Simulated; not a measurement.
# The MXene Nb2C1: bands and core levels

Aim: core-level components, unfolded bands and work function of the MXene Nb2C1.

Main program and level: unnamed code; DFT, PBE, plane-wave PAW, default files, scalar-relativistic, in the first sound run; inputs show where later runs differ.

## 1. The starting structure

The cell holds 12 atoms: 8 Nb and 4 C. Its edges and angles: a = 6.280 Å, b = 6.280 Å, c = 17.400 Å, α = 90.0°, β = 90.0°, γ = 120.0°. It derives from Nb2C1. How the cell was made: MXene sheet; termination: bare; lattice typed at the start. Regions: L1, 4 atoms (4 Nb); L2, 4 atoms (4 C); L3, 4 atoms (4 Nb). Vacuum lies along c.

## 2. Relaxation

The cut or typed positions aren't at rest, and spectra shift with geometry, so the relaxation comes first.

Contents of input.yaml:

```yaml
crystal:
  lattice:
    - [6.28, 0.0, 0.0]
    - [-3.14, 5.4386395358, 0.0]
    - [0.0, 0.0, 17.4]
  atoms:
    - { symbol: Nb, position: [0.333333333, 0.666666667, 0.568965517] }
    - { symbol: Nb, position: [0.333333333, 0.166666667, 0.568965517] }
    - { symbol: Nb, position: [0.833333333, 0.666666667, 0.568965517] }
    - { symbol: Nb, position: [0.833333333, 0.166666667, 0.568965517] }
    - { symbol: C, position: [0.166666667, 0.333333333, 0.5] }
    - { symbol: C, position: [0.166666667, 0.833333333, 0.5] }
    - { symbol: C, position: [0.666666667, 0.333333333, 0.5] }
    - { symbol: C, position: [0.666666667, 0.833333333, 0.5] }
    - { symbol: Nb, position: [0.0, 0.0, 0.431034483] }
    - { symbol: Nb, position: [0.0, 0.5, 0.431034483] }
    - { symbol: Nb, position: [0.5, 0.0, 0.431034483] }
    - { symbol: Nb, position: [0.5, 0.5, 0.431034483] }
kpoints:
  mp_grid: { grid: [6, 6, 1] }
scf:
  occupations: { method: fermi_dirac, width: 0.05 }
  n_extra_bands: 11
hamiltonian:
  xc: pbe
  pseudopotentials: { kind: paw }
output:
  forces: true
  write_potential: true
  volumetric_format: []
relax:
  f_tol: 0.03
  max_steps: 45
  cell: { fix: [c, alpha, beta] }
```

Run with:

```
> dft run input.yaml --threads 4 --pin off --max-ram 14336MiB --backend cpu --events-out ev --progress --plain --runs-dir out
```

Numbers of over 12 decimals in the logs are rounded to 6 here.

Log:

```text
scf.n_extra_bands = 11 over 60 filled bands (N_el = 120.0): the run solves 71 bands
Engine: dft, aarch64-unknown-linux-gnu
Pseudopotentials: kind: paw
Pseudopotential: Nb, paw, valence charge 13, recommended cutoff 420 eV (normal), Nb.paw
Pseudopotential: C, paw, valence charge 4, recommended cutoff 420 eV (normal), C.paw
Functional definition: PBE
  parameter kappa = 0.804
  parameter beta = 0.066725
  exchange = pbe_x(kappa = kappa, mu = beta*pi^2/3)
  correlation = pbe_c(beta = beta)
Crystal: 12 atoms, lattice volume = 594.291 Å³
Basis set: ecut = 420 eV, 11639 PW (Γ), exchange–correlation on 90×90×240 points (8 copies of the dense FFT grid, shifted against one another)
Bands: 71, of which v1, the nominal top of the filled ones, is band 60 counted from 1 (59 counted from 0)
Symmetry: 48 space group operations
Space group: P-3m1 (ITA 164), of the structure as read, at distance tolerance 8.4e-5 Å
k-points: 7 of 36
Non-local potential: Nb, projectors of the file, l = 0: 3, l = 1: 2, l = 2: 2, l = 3: 1
Non-local potential: C, projectors of the file, l = 0: 2, l = 1: 2, l = 2: 1
PAW form: soft (Blöchl's): semilocal exchange-correlation on the pseudo side does not see the compensation charge
PAW one-centre angular grid: Nb, 590 points (default); XC on 64 Gauss nodes
PAW one-centre angular grid: C, 110 points (default); XC on 64 Gauss nodes
Initial density: superposition of atomic densities (neutral atoms: chi_scale 0, normalization atom), corrected by the library's trained network
Initial wavefunctions: pseudopotential atomic-orbital guess
Functional: x = pbe(κ = 0.804, μ = 0.219515), c = pbe(β = 0.066725)
SCF iter   1: F=—  HF=-37418.193266 eV  |F-HF|=—  |Δ(HF+E_count)|=         —  Δρ=4.54e-3  dr2=1.43e-1  ethr=1.77e-3  ⟨swp⟩=8.3  Hψ=2256  notcnv=0  defer=1
preconditioner: auto → LDOS  [metal: Δε(μ)=0.017 eV  Ē_g=5.156 eV  σ=0.050 eV  W_gap=0.08  n_scr=82 (ndim 8)  ℏωp=11.4 eV  f_vac=0.600  D(μ)=11.52/eV (n_scr^D=64)  β→1.0]
SCF iter   2: F=—  HF=-37418.180857 eV  |F-HF|=—  |Δ(HF+E_count)|=   1.24e-2  Δρ=2.44e-3  dr2=5.01e-2  ethr=1.19e-4  ⟨swp⟩=3.0  Hψ=1140  notcnv=0  defer=3
SCF iter   3: F=—  HF=-37418.176838 eV  |F-HF|=—  |Δ(HF+E_count)|=   4.02e-3  Δρ=1.37e-3  dr2=2.06e-2  ethr=4.17e-5  ⟨swp⟩=2.4  Hψ=912  notcnv=0  defer=3
SCF iter   4: F=—  HF=-37418.173981 eV  |F-HF|=—  |Δ(HF+E_count)|=   2.86e-3  Δρ=5.69e-4  dr2=3.32e-3  ethr=1.72e-5  ⟨swp⟩=2.0  Hψ=614  notcnv=0  defer=3
SCF iter   5: F=—  HF=-37418.173488 eV  |F-HF|=—  |Δ(HF+E_count)|=   4.93e-4  Δρ=1.26e-4  dr2=1.35e-4  ethr=2.77e-6  ⟨swp⟩=2.0  Hψ=689  notcnv=0  defer=3
SCF iter   6: F=—  HF=-37418.173512 eV  |F-HF|=—  |Δ(HF+E_count)|=   2.44e-5  Δρ=2.59e-5  dr2=1.71e-5  ethr=1.12e-7  ⟨swp⟩=2.4  Hψ=888  notcnv=0  defer=3
SCF iter   7: F=—  HF=-37418.173226 eV  |F-HF|=—  |Δ(HF+E_count)|=   2.86e-4  Δρ=1.15e-5  dr2=6.95e-7  ethr=1.42e-8  ⟨swp⟩=2.4  Hψ=848  notcnv=0  defer=3
SCF iter   8: F=-37418.173226 eV  HF=-37418.173226 eV  |F-HF|=1.37e-9  |Δ(HF+E_count)|=   2.18e-7  Δρ=3.33e-6  dr2=9.37e-8  ethr=8.33e-11  ⟨swp⟩=11.9  Hψ=4304  notcnv=0
SCF 1 converged in 8 iterations: F = -37418.173226 eV  dr2 = 9.37e-8
  greatest PAW one-centre occupation: 0.998 electrons in one spin orbital (limit 2), on the Nb atom at site 11 (counted from 0), in its partial waves of l = 0
relax step   1: F+E_penalty+E_count = -37418.17322645 eV  Δ(F+E_penalty+E_count) = +0.000e0 eV  max|allowed force component| = 5.138e-1 eV/Å  Δτ_max = 0.0000 Å  P = -1.469 GPa  Ω = 594.291 Å³  fix = [c, alpha, beta]  reactions: c -1.331 GPa  (8 SCF iters, dr2 threshold 1.00e-7 eV, accepted)
Crystal: 12 atoms, lattice volume = 582.995 Å³
Basis set: ecut = 420 eV, 11411 PW (Γ), exchange–correlation on 90×90×240 points (8 copies of the dense FFT grid, shifted against one another)
Initial density: handed on by an earlier stage of this run
Initial wavefunctions: those handed on with the density
iter 1 solved again at ethr=1.95e-4 eV; its pass at ethr=3.10e-3 eV (dr2=2.34e-1 eV) is discarded
SCF iter   1: F=—  HF=-37418.266527 eV  |F-HF|=—  |Δ(HF+E_count)|=         —  Δρ=4.13e-3  dr2=2.42e-1  ethr=1.95e-4  ⟨swp⟩=2.9  Hψ=2490  notcnv=0
preconditioner: auto → LDOS  [metal: Δε(μ)=0.088 eV  Ē_g=5.329 eV  σ=0.050 eV  W_gap=0.36  n_scr=82 (ndim 8)  ℏωp=11.5 eV  f_vac=0.606  D(μ)=11.18/eV (n_scr^D=64)  β→1.0]
SCF iter   2: F=—  HF=-37418.273052 eV  |F-HF|=—  |Δ(HF+E_count)|=   6.53e-3  Δρ=4.58e-3  dr2=2.65e-1  ethr=1.95e-4  ⟨swp⟩=3.7  Hψ=945  notcnv=0
SCF iter   3: F=—  HF=-37418.225296 eV  |F-HF|=—  |Δ(HF+E_count)|=   4.78e-2  Δρ=5.29e-4  dr2=1.31e-3  ethr=1.95e-4  ⟨swp⟩=2.3  Hψ=846  notcnv=0  defer=3
SCF iter   4: F=—  HF=-37418.224773 eV  |F-HF|=—  |Δ(HF+E_count)|=   5.22e-4  Δρ=1.46e-4  dr2=1.57e-4  ethr=1.09e-6  ⟨swp⟩=2.9  Hψ=894  notcnv=0  defer=3
SCF iter   5: F=—  HF=-37418.224537 eV  |F-HF|=—  |Δ(HF+E_count)|=   2.36e-4  Δρ=2.93e-5  dr2=6.09e-6  ethr=1.30e-7  ⟨swp⟩=3.0  Hψ=1029  notcnv=0  defer=3
SCF iter   6: F=—  HF=-37418.224544 eV  |F-HF|=—  |Δ(HF+E_count)|=   6.51e-6  Δρ=1.32e-5  dr2=1.80e-6  ethr=1.00e-9  ⟨swp⟩=13.0  Hψ=4766  notcnv=0
SCF iter   7: F=-37418.224543 eV  HF=-37418.224543 eV  |F-HF|=7.31e-8  |Δ(HF+E_count)|=   3.71e-7  Δρ=3.62e-6  dr2=6.57e-8  ethr=1.00e-9  ⟨swp⟩=11.9  Hψ=4414  notcnv=0
SCF 2 converged in 7 iterations: F = -37418.224543 eV  dr2 = 6.57e-8
relax step   2: F+E_penalty+E_count = -37418.22454339 eV  Δ(F+E_penalty+E_count) = -5.132e-2 eV  max|allowed force component| = 3.112e-1 eV/Å  Δτ_max = 0.0232 Å  P = +0.803 GPa  Ω = 582.995 Å³  energy of the carried Pulay correction = +2.923e-3 eV  fix = [c, alpha, beta]  reactions: c +0.806 GPa  (7 SCF iters, dr2 threshold 1.20e-6 eV, accepted)
Crystal: 12 atoms, lattice volume = 585.728 Å³
Basis set: ecut = 420 eV, 11447 PW (Γ), exchange–correlation on 90×90×240 points (8 copies of the dense FFT grid, shifted against one another)
iter 1 solved again at ethr=3.02e-5 eV; its pass at ethr=3.10e-3 eV (dr2=3.62e-2 eV) is discarded
SCF iter   1: F=—  HF=-37418.248991 eV  |F-HF|=—  |Δ(HF+E_count)|=         —  Δρ=1.54e-3  dr2=3.41e-2  ethr=3.02e-5  ⟨swp⟩=2.1  Hψ=1970  notcnv=0
preconditioner: auto → LDOS  [metal: Δε(μ)=0.014 eV  Ē_g=5.182 eV  σ=0.050 eV  W_gap=0.07  n_scr=82 (ndim 8)  ℏωp=11.5 eV  f_vac=0.604  D(μ)=11.31/eV (n_scr^D=64)  β→1.0]
SCF iter   2: F=—  HF=-37418.249226 eV  |F-HF|=—  |Δ(HF+E_count)|=   2.34e-4  Δρ=1.59e-3  dr2=3.37e-2  ethr=2.84e-5  ⟨swp⟩=2.0  Hψ=769  notcnv=0
SCF iter   3: F=—  HF=-37418.243377 eV  |F-HF|=—  |Δ(HF+E_count)|=   5.85e-3  Δρ=1.72e-4  dr2=1.49e-4  ethr=2.81e-5  ⟨swp⟩=2.0  Hψ=710  notcnv=0
SCF iter   4: F=—  HF=-37418.243037 eV  |F-HF|=—  |Δ(HF+E_count)|=   3.39e-4  Δρ=6.11e-5  dr2=3.15e-5  ethr=1.24e-7  ⟨swp⟩=3.0  Hψ=1033  notcnv=0
SCF iter   5: F=—  HF=-37418.243039 eV  |F-HF|=—  |Δ(HF+E_count)|=   1.54e-6  Δρ=1.57e-5  dr2=1.87e-6  ethr=2.63e-8  ⟨swp⟩=2.7  Hψ=903  notcnv=0
SCF iter   6: F=-37418.243040 eV  HF=-37418.243040 eV  |F-HF|=8.10e-8  |Δ(HF+E_count)|=   1.23e-6  Δρ=4.52e-6  dr2=1.61e-7  ethr=1.00e-9  ⟨swp⟩=12.3  Hψ=4485  notcnv=0
SCF 3 converged in 6 iterations: F = -37418.243040 eV  dr2 = 1.61e-7
relax step   3: F+E_penalty+E_count = -37418.24303981 eV  Δ(F+E_penalty+E_count) = -1.850e-2 eV  max|allowed force component| = 3.690e-2 eV/Å  Δτ_max = 0.0112 Å  P = -0.009 GPa  Ω = 585.728 Å³  energy of the carried Pulay correction = +2.211e-3 eV  fix = [c, alpha, beta]  reactions: c -0.095 GPa  (6 SCF iters, dr2 threshold 1.20e-6 eV, accepted)
[...]
relax step   4: F+E_penalty+E_count = -37418.24328825 eV  Δ(F+E_penalty+E_count) = -2.484e-4 eV  max|allowed force component| = 4.921e-3 eV/Å  Δτ_max = 0.0017 Å  P = +0.011 GPa  Ω = 586.152 Å³  energy of the carried Pulay correction = +2.101e-3 eV  fix = [c, alpha, beta]  reactions: c -0.012 GPa  (5 SCF iters, dr2 threshold 8.51e-8 eV, accepted)
Initial wavefunctions: pseudopotential atomic-orbital guess (no wavefunctions were taken with the density)
iter 1 solved again at ethr=5.21e-7 eV; its pass at ethr=3.10e-3 eV (dr2=6.25e-4 eV) is discarded
SCF iter   1: F=—  HF=-37418.241584 eV  |F-HF|=—  |Δ(HF+E_count)|=         —  Δρ=2.44e-5  dr2=5.76e-7  ethr=5.21e-7  ⟨swp⟩=4.3  Hψ=3907  notcnv=0
eigensolver tolerance schedule: the retry pair's looser diagonalisation over-reported the residual by 1085.31 of it (diagonalisation noise at 0.22 of the residual, at the tolerance the schedule requests for it); recorded, not acted on — ethr = c·dr2/N_el stays at c = 1.0e-1
preconditioner: auto → LDOS  [metal: Δε(μ)=0.014 eV  Ē_g=5.207 eV  σ=0.050 eV  W_gap=0.07  n_scr=82 (ndim 8)  ℏωp=11.5 eV  f_vac=0.604  D(μ)=11.24/eV (n_scr^D=64)  β→1.0]
SCF iter   2: F=—  HF=-37418.241318 eV  |F-HF|=—  |Δ(HF+E_count)|=   2.65e-4  Δρ=7.06e-6  dr2=3.53e-7  ethr=4.80e-10  ⟨swp⟩=3.6  Hψ=1359  notcnv=0
SCF iter   3: F=—  HF=-37418.241318 eV  |F-HF|=—  |Δ(HF+E_count)|=   6.26e-8  Δρ=2.71e-6  dr2=6.40e-8  ethr=2.95e-10  ⟨swp⟩=2.1  Hψ=750  notcnv=0
SCF iter   4: F=—  HF=-37418.241318 eV  |F-HF|=—  |Δ(HF+E_count)|=   1.00e-8  Δρ=7.17e-7  dr2=3.27e-9  ethr=5.34e-11  ⟨swp⟩=2.0  Hψ=651  notcnv=0
SCF iter   5: F=-37418.241318 eV  HF=-37418.241318 eV  |F-HF|=3.20e-10  |Δ(HF+E_count)|=   1.59e-9  Δρ=1.32e-7  dr2=1.16e-10  ethr=1.00e-12  ⟨swp⟩=9.3  Hψ=3754  notcnv=0
SCF 5 converged in 5 iterations: F = -37418.241318 eV  dr2 = 1.16e-10
relax step   5: F+E_penalty+E_count = -37418.24131808 eV  Δ(F+E_penalty+E_count) = +1.970e-3 eV  max|allowed force component| = 4.769e-3 eV/Å  Δτ_max = 0.0000 Å  P = +0.008 GPa  Ω = 586.152 Å³  fix = [c, alpha, beta]  reactions: c -0.012 GPa  stress off target by 1.78e-2 GPa on what of the cell is left free  SCF on the basis re-selected at this cell (its energy is not comparable with the rows above)  (5 SCF iters)
basis re-selected at this cell: Δ(F+E_penalty+E_count) = +1.970e-3 eV, ΔP = -0.003 GPa vs the last step (what re-selecting the basis moved, of the pressure what is left beyond the Pulay correction that the steps carried, after the strain that the cell walked since its last selection, with what the two solves' SCF thresholds leave and, on support functions, any second-order correction that the steps lacked; it is no m [...]
WARN: The output density's exchange-correlation potential varies sharply where the density is thin. Do not read a vacuum level from v_tot or v_xc, or from such a field of the output density. On a cell that repeats whose density bears no net charge and no dipole along the vacuum's axis use v_es (v_loc + v_h of the components); under efield.dipole_correction with no amplitude use v_es + v_field, which holds any externa [...]
SCF converged after 5 iterations
Free energy (F): -37418.241318 eV
Harris-Foulkes:  -37418.241318 eV  (|F-HF|=3.20e-10)
Internal energy: -37418.149205 eV  (E = F + TS)
E sigma→0 (E₀):  -37418.195261 eV
Entropy (-TS):   -0.092113 eV (-7.676 meV/atom)
Fermi energy:    1.916195 eV
--- Per-component energies (eV) ---
  E_band       = -2373.940071
  E_kinetic    = 3506.416742
  E_local      = -70948.236406  (includes V_loc(G=0)·N_el)
  E_nonlocal   = 1059.854684
  E_hartree    = 33413.285034
  E_xc         = -1593.112624
  E_vxc        = -1937.133521  (∫ρ·V_xc dr)
  E_paw        = -24980.030063  (= ΣΔE_a)
  E_vpaw       = -881.413167  (= ΣTr[D̂ρ^β])
  E_aug_tail   = 0.000070  (compensation charges beyond the density's cutoff)
  E_ewald      = 22123.673360
  E_smearing   = -0.092113  (= −TS)
  E_closure    = 0.000000  (closes the sum)
  Σ components = -37418.241318   (vs F -37418.241318, Δ=0.00e0)
--- Forces (eV/Å), atoms counted from 1 ---
  atom   1  Nb    -0.00000000    -0.00000000    -0.00476859
  atom   2  Nb    -0.00000000    -0.00000000    -0.00476859
  atom   3  Nb     0.00000000    -0.00000000    -0.00476859
  atom   4  Nb    -0.00000000    -0.00000000    -0.00476859
  atom   5  C      0.00000000    -0.00000000    -0.00000000
  atom   6  C      0.00000000     0.00000000    -0.00000000
  atom   7  C      0.00000000    -0.00000000     0.00000000
  atom   8  C     -0.00000000     0.00000000    -0.00000000
  atom   9  Nb     0.00000000     0.00000000     0.00476859
  atom  10  Nb     0.00000000     0.00000000     0.00476859
  atom  11  Nb     0.00000000     0.00000000     0.00476859
  atom  12  Nb     0.00000000     0.00000000     0.00476859
  max |Σ_I F_I| component: 9.25e-18 eV/Å
--- Stress (GPa, compression-positive) ---
        0.017800       0.000000       0.000000
       -0.000000       0.017800       0.000000
        0.000000       0.000000      -0.012408
  P = ⅓ Tr σ = 0.0077 GPa (0.077 kbar)
--- Band table (eV; the first three rows and the last of 7) ---
  k-point 0: bands = [... 56 lower, 2.1332, 2.1332, 2.1332, 2.1481, 2.1481, 2.1481, 3.2311, 3.2311, ... 7 higher]
  k-point 1: bands = [... 56 lower, 1.8167, 1.9146, 1.9288, 1.9288, 1.9853, 1.9853, 3.0266, 3.1677, ... 7 higher]
  k-point 2: bands = [... 56 lower, 1.3533, 1.5085, 1.6214, 1.6214, 2.0100, 2.1287, 2.7019, 2.7019, ... 7 higher]
  k-point 6: bands = [... 56 lower, 1.0648, 1.6587, 1.6587, 1.6587, 1.7744, 1.7744, 1.7744, 2.4003, ... 7 higher]
--- Relaxed structure (4 steps of the walk, 4 accepted, 1 SCFs on fresh bases) ---
  F+E_penalty+E_count = -37418.24131808 eV   max|allowed force component| = 4.769e-3 eV/Å   (the final SCF, on the basis selected at the relaxed cell)
  cell:  # Å, volume = 586.1521 Å³
    - [6.236849, 0, 0]
    - [-3.118424, 5.401270, 0]
    - [0, 0, 17.4]
  atoms:
    - { symbol: Nb, position: [0.333333, 0.666667, 0.568178] }
    - { symbol: Nb, position: [0.333333, 0.166667, 0.568178] }
    - { symbol: Nb, position: [0.833333, 0.666667, 0.568178] }
    - { symbol: Nb, position: [0.833333, 0.166667, 0.568178] }
    - { symbol: C, position: [0.166667, 0.333333, 0.5] }
    - { symbol: C, position: [0.166667, 0.833333, 0.5] }
    - { symbol: C, position: [0.666667, 0.333333, 0.5] }
    - { symbol: C, position: [0.666667, 0.833333, 0.5] }
    - { symbol: Nb, position: [1.614182967210298e-19, 0, 0.431822] }
    - { symbol: Nb, position: [2.7755575615628914e-17, 0.5, 0.431822] }
    - { symbol: Nb, position: [0.500000, 0, 0.431822] }
    - { symbol: Nb, position: [0.5, 0.5, 0.431822] }
```

Wall time 23 s (4 threads of Arm Neoverse V1, shared host); peak memory 1.4 GiB.

Relaxation path:

```
step  energy less that of the first step (eV)  largest force component (eV/Å)  pressure (GPa)  volume (Å³)
   1                                   0.0000                          0.5138           -1.47       594.29
   2                                  -0.0513                          0.3112            0.80       583.00
   3                                  -0.0698                          0.0369           -0.01       585.73
   4                                  -0.0701                          0.0049            0.01       586.15
  5*                                  -0.0681                          0.0048            0.01       586.15
```

Relaxation steps marked * repeat the geometry before them on a plane-wave basis chosen anew for their cell, so energy and pressure can jump there.

Forces are held to the 48 operations that the run works with; a distortion that breaks them can't arise in this run.

```
cell as run  before  after  change
      a (Å)   6.280  6.237  -0.7 %
      b (Å)   6.280  6.237  -0.7 %
```

The atoms that moved most (Å, along periodic axes as changes of fractional coordinates times the final cell, across vacuum about the mean position):

```
atom     dx     dy      dz  length
 Nb1  0.000  0.000  -0.014   0.014
 Nb2  0.000  0.000  -0.014   0.014
 Nb3  0.000  0.000  -0.014   0.014
 Nb4  0.000  0.000  -0.014   0.014
Nb12  0.000  0.000   0.014   0.014
Nb11  0.000  0.000   0.014   0.014
Nb10  0.000  0.000   0.014   0.014
 Nb9  0.000  0.000   0.014   0.014
```

This step gave:

- free energy: -37418.2413 eV
- energy at zero smearing: -37418.1953 eV
- smearing term TS: 0.09211 eV
- Fermi energy: 1.916 eV
- symmetry operations: 48
- pressure: 0.007731 GPa
- work function, upper face: 4.531 eV
- work function, lower face: 4.531 eV

The relaxation ends with a largest force component of 0.0048 eV/Å.

(Continued in part 2 of 5.)

[Logs are printed without paths, hosts, clocks, repeated set-up lines and the standing remarks that a program may print on its own settings, such as how far it seeks lower states.]

[Hosts, paths, dates, database ids (printed as entryN), source tags and the programs' standing remarks are cut or masked in the printed files.]

[Maps of the electrostatic potential energy from the program leave out the sawtooth potential of an applied field or a dipole correction, so their vacuum need not be flat; work functions include it.]
